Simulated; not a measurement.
# Which metal contacts 1T-PtTe2? The Schottky-Mott estimate

If a metal and one layer of 1T-PtTe2 lined up by their vacuum levels alone, the barrier for electrons would be the work function less the affinity, and that for holes the ionisation energy less the work function. What does that give for common contact metals?

**Method.** Plane waves with PAW datasets (the program's set soft_2), PBE. Layers: cell and atoms relaxed with a dispersion term, band edges read against the vacuum level. Here the gap is 0.67 eV, the ionisation energy 4.67 eV and the affinity 4.00 eV. Metals: relaxed slabs of 7 layers at the tabulated experimental lattice constant, Fermi-Dirac smearing of 0.1 eV, Ni with spin. Labels allow 0.1 eV either way.

What came out:

| metal | work function (eV) | barrier for electrons (eV) | barrier for holes (eV) | by the rule |
| --- | --- | --- | --- | --- |
| Sc(0001) | 3.59 | −0.41 | 1.08 | no barrier for electrons |
| Al(111) | 4.03 | 0.03 | 0.64 | at the conduction edge |
| Hf(0001) | 4.33 | 0.33 | 0.34 | mid-gap |
| Ti(0001) | 4.37 | 0.37 | 0.30 | mid-gap |
| Ag(111) | 4.49 | 0.49 | 0.18 | favours holes |
| Mo(110) | 4.56 | 0.56 | 0.11 | favours holes |
| Cu(111) | 4.82 | 0.82 | −0.15 | no barrier for holes |
| W(110) | 4.84 | 0.84 | −0.17 | no barrier for holes |
| Ru(0001) | 5.01 | 1.01 | −0.34 | no barrier for holes |
| Ni(111) | 5.06 | 1.06 | −0.39 | no barrier for holes |
| Pd(111) | 5.24 | 1.24 | −0.57 | no barrier for holes |
| Au(111) | 5.27 | 1.27 | −0.60 | no barrier for holes |
| Pt(111) | 5.71 | 1.71 | −1.04 | no barrier for holes |

**Answer.** By the rule the Fermi level lies over the conduction edge for 1, inside the gap for 5 and under the valence edge for 7 of the 13 metals. The middle of the gap lies 4.33 eV under the vacuum level: metals with a smaller work function favour electrons, those with a larger one holes. Worked for Cu(111): 4.82 − 4.00 = 0.82 eV and 4.67 − 4.82 = −0.15 eV, which add up to the gap, 0.67 eV.

Caveats: This is the limit without any interaction. A real contact lowers the metal's work function by compressing its electron tail, moves charge and can pin the Fermi level, so barriers at bonded contacts depend far less on the metal; van der Waals contacts come nearer to the rule. The layer is built from a prototype, and its stability was not tested. PBE gaps usually lie under quasiparticle gaps, which makes the two barriers together too small, and a missing barrier can be an artefact of that. Spin-orbit coupling is left out; in such layers it splits the valence bands and can move the edges by a tenth of an eV or more. The table is a selection: not every member that was run is listed.

Measured cost of this study's runs, whether or not they are used above, on shared hosts:

| run | level | formula | atoms | k-mesh | cutoff | hardware | runs | wall time |
| --- | --- | --- | --- | --- | --- | --- | --- | --- |
| cell relaxation | PBE-D3(BJ) | Te2Pt | 3 | 12×12×1 | 420 eV | 2 threads of Intel Xeon Platinum 8559C (Emerald Rapids) | 1 | 33 s |
| SCF, bands and DOS | PBE-D3(BJ) | Te2Pt | 3 | 12×12×1 | 420 eV | 2 threads of Intel Xeon Platinum 8559C (Emerald Rapids) | 1 | 9.8 s |
| SCF and bands | PBE-D3(BJ) | Te2Pt | 3 | 12×12×1 | 420 eV | 2 threads of Intel Xeon Platinum 8559C (Emerald Rapids) | 2 | 9.9 to 10 s each |
| SCF | PBE | Sc | 7 | 14×14×1 | 420 eV to 1350 eV | 2 threads of Intel Xeon 6975P-C (Granite Rapids) | 3 | 40 s to 3.2 min each |
| SCF | LDA | Sc | 7 | 14×14×1 | 420 eV to 1061.2 eV | 2 threads of Intel Xeon 6975P-C (Granite Rapids) | 2 | 42 s to 3.1 min each |
| SCF | PBEsol | Sc | 7 | 14×14×1 | 420 eV | 2 threads of Intel Xeon 6975P-C (Granite Rapids) | 1 | 42 s |
| SCF | RPBE | Sc | 7 | 14×14×1 | 420 eV | 2 threads of Intel Xeon 6975P-C (Granite Rapids) | 1 | 43 s |
| SCF | r2SCAN | Sc | 7 | 14×14×1 | 500 eV | 2 threads of Intel Xeon 6975P-C (Granite Rapids) | 1 | 67 s |
| relaxation of atoms | PBE | Sc | 7 | 14×14×1 | 420 eV | 2 threads of Intel Xeon 6975P-C (Granite Rapids) | 1 | 50 s |
| SCF | PBE | Al | 7 | 16×16×1 | 420 eV to 570 eV | 2 threads of Arm Neoverse V2 | 3 | 8.6 to 12 s each |
| SCF | LDA | Al | 7 | 16×16×1 | 420 eV to 598.7 eV | 2 threads of Arm Neoverse V2 | 2 | 8.1 to 12 s each |
| SCF | PBEsol | Al | 7 | 16×16×1 | 420 eV | 2 threads of Arm Neoverse V2 | 1 | 7.6 s |
| SCF | RPBE | Al | 7 | 16×16×1 | 420 eV | 2 threads of Arm Neoverse V2 | 1 | 7.6 s |
| SCF | r2SCAN | Al | 7 | 16×16×1 | 500 eV | 2 threads of Arm Neoverse V2 | 1 | 16 s |
| relaxation of atoms | PBE | Al | 7 | 16×16×1 | 420 eV | 2 threads of Arm Neoverse V2 | 1 | 13 s |
| SCF | PBE | Hf | 7 | 15×15×1 | 420 eV to 1230 eV | 4 threads of Intel Xeon 6975P-C (Granite Rapids) | 3 | 51 s to 2.9 min each |
| SCF | LDA | Hf | 7 | 15×15×1 | 420 eV to 789.1 eV | 4 threads of Intel Xeon 6975P-C (Granite Rapids) | 2 | 45 to 48 s each |
| SCF | PBEsol | Hf | 7 | 15×15×1 | 420 eV | 4 threads of Intel Xeon 6975P-C (Granite Rapids) | 1 | 49 s |
| SCF | RPBE | Hf | 7 | 15×15×1 | 420 eV | 4 threads of Intel Xeon 6975P-C (Granite Rapids) | 1 | 49 s |
| SCF | r2SCAN | Hf | 7 | 15×15×1 | 500 eV | 4 threads of Intel Xeon 6975P-C (Granite Rapids) | 1 | 85 s |
| relaxation of atoms | PBE | Hf | 7 | 15×15×1 | 420 eV | 4 threads of Intel Xeon 6975P-C (Granite Rapids) | 1 | 2.8 min |
| SCF | PBE, spin-orbit | Hf | 7 | 15×15×1 | 420 eV | 4 threads of Intel Xeon 6975P-C (Granite Rapids) | 1 | 5.3 min |
| SCF | PBE | Ti | 7 | 16×16×1 | 420 eV to 1230 eV | 2 threads of Arm Neoverse N1 | 3 | 63 s to 7.6 min each |
| SCF | LDA | Ti | 7 | 16×16×1 | 420 eV to 1142.9 eV | 2 threads of Arm Neoverse N1 | 2 | 63 s to 6.5 min each |
| SCF | PBEsol | Ti | 7 | 16×16×1 | 420 eV | 2 threads of Arm Neoverse N1 | 1 | 62 s |
| SCF | RPBE | Ti | 7 | 16×16×1 | 420 eV | 2 threads of Arm Neoverse N1 | 1 | 60 s |
| SCF | r2SCAN | Ti | 7 | 16×16×1 | 500 eV | 2 threads of Arm Neoverse N1 | 1 | 2.1 min |
| relaxation of atoms | PBE | Ti | 7 | 16×16×1 | 420 eV | 2 threads of Arm Neoverse N1 | 1 | 3.1 min |
| SCF | PBE | various | 7 | 16×16×1 to 18×18×1 | 420 eV to 1800 eV | 4 threads of Arm Neoverse N1 | 24 | 37 s to 23 min each |
| SCF | LDA | various | 7 | 16×16×1 to 18×18×1 | 420 eV to 1251.7 eV | 4 threads of Arm Neoverse N1 | 16 | 36 s to 5.9 min each |
| SCF | PBEsol | various | 7 | 16×16×1 to 18×18×1 | 420 eV | 4 threads of Arm Neoverse N1 | 8 | 37 s to 1.7 min each |
| SCF | RPBE | various | 7 | 16×16×1 to 18×18×1 | 420 eV | 4 threads of Arm Neoverse N1 | 8 | 36 s to 1.7 min each |
| SCF | r2SCAN | various | 7 | 16×16×1 to 18×18×1 | 500 eV | 4 threads of Arm Neoverse N1 | 8 | 73 s to 3.1 min each |
| relaxation of atoms | PBE | various | 7 | 16×16×1 to 18×18×1 | 420 eV | 4 threads of Arm Neoverse N1 | 8 | 82 s to 4.4 min each |
| SCF | PBE, spin-orbit | various | 7 | 16×16×1 to 17×17×1 | 420 eV | 4 threads of Arm Neoverse N1 | 7 | 4.8 to 13 min each |
| SCF | PBE, spin-polarised | Ni | 7 | 19×19×1 | 420 eV to 1400 eV | 4 threads of Arm Neoverse N1 | 2 | 2.9 to 15 min each |
| SCF | LDA, spin-polarised | Ni | 7 | 19×19×1 | 420 eV to 1333.4 eV | 4 threads of Arm Neoverse N1 | 2 | 3.7 to 14 min each |
| SCF | PBEsol, spin-polarised | Ni | 7 | 19×19×1 | 420 eV | 4 threads of Arm Neoverse N1 | 1 | 2.9 min |
| SCF | RPBE, spin-polarised | Ni | 7 | 19×19×1 | 420 eV | 4 threads of Arm Neoverse N1 | 1 | 2.8 min |
| SCF | r2SCAN, spin-polarised | Ni | 7 | 19×19×1 | 500 eV | 4 threads of Arm Neoverse N1 | 1 | 34 min |
| relaxation of atoms | PBE, spin-polarised | Ni | 7 | 19×19×1 | 420 eV | 4 threads of Arm Neoverse N1 | 1 | 4.9 min |
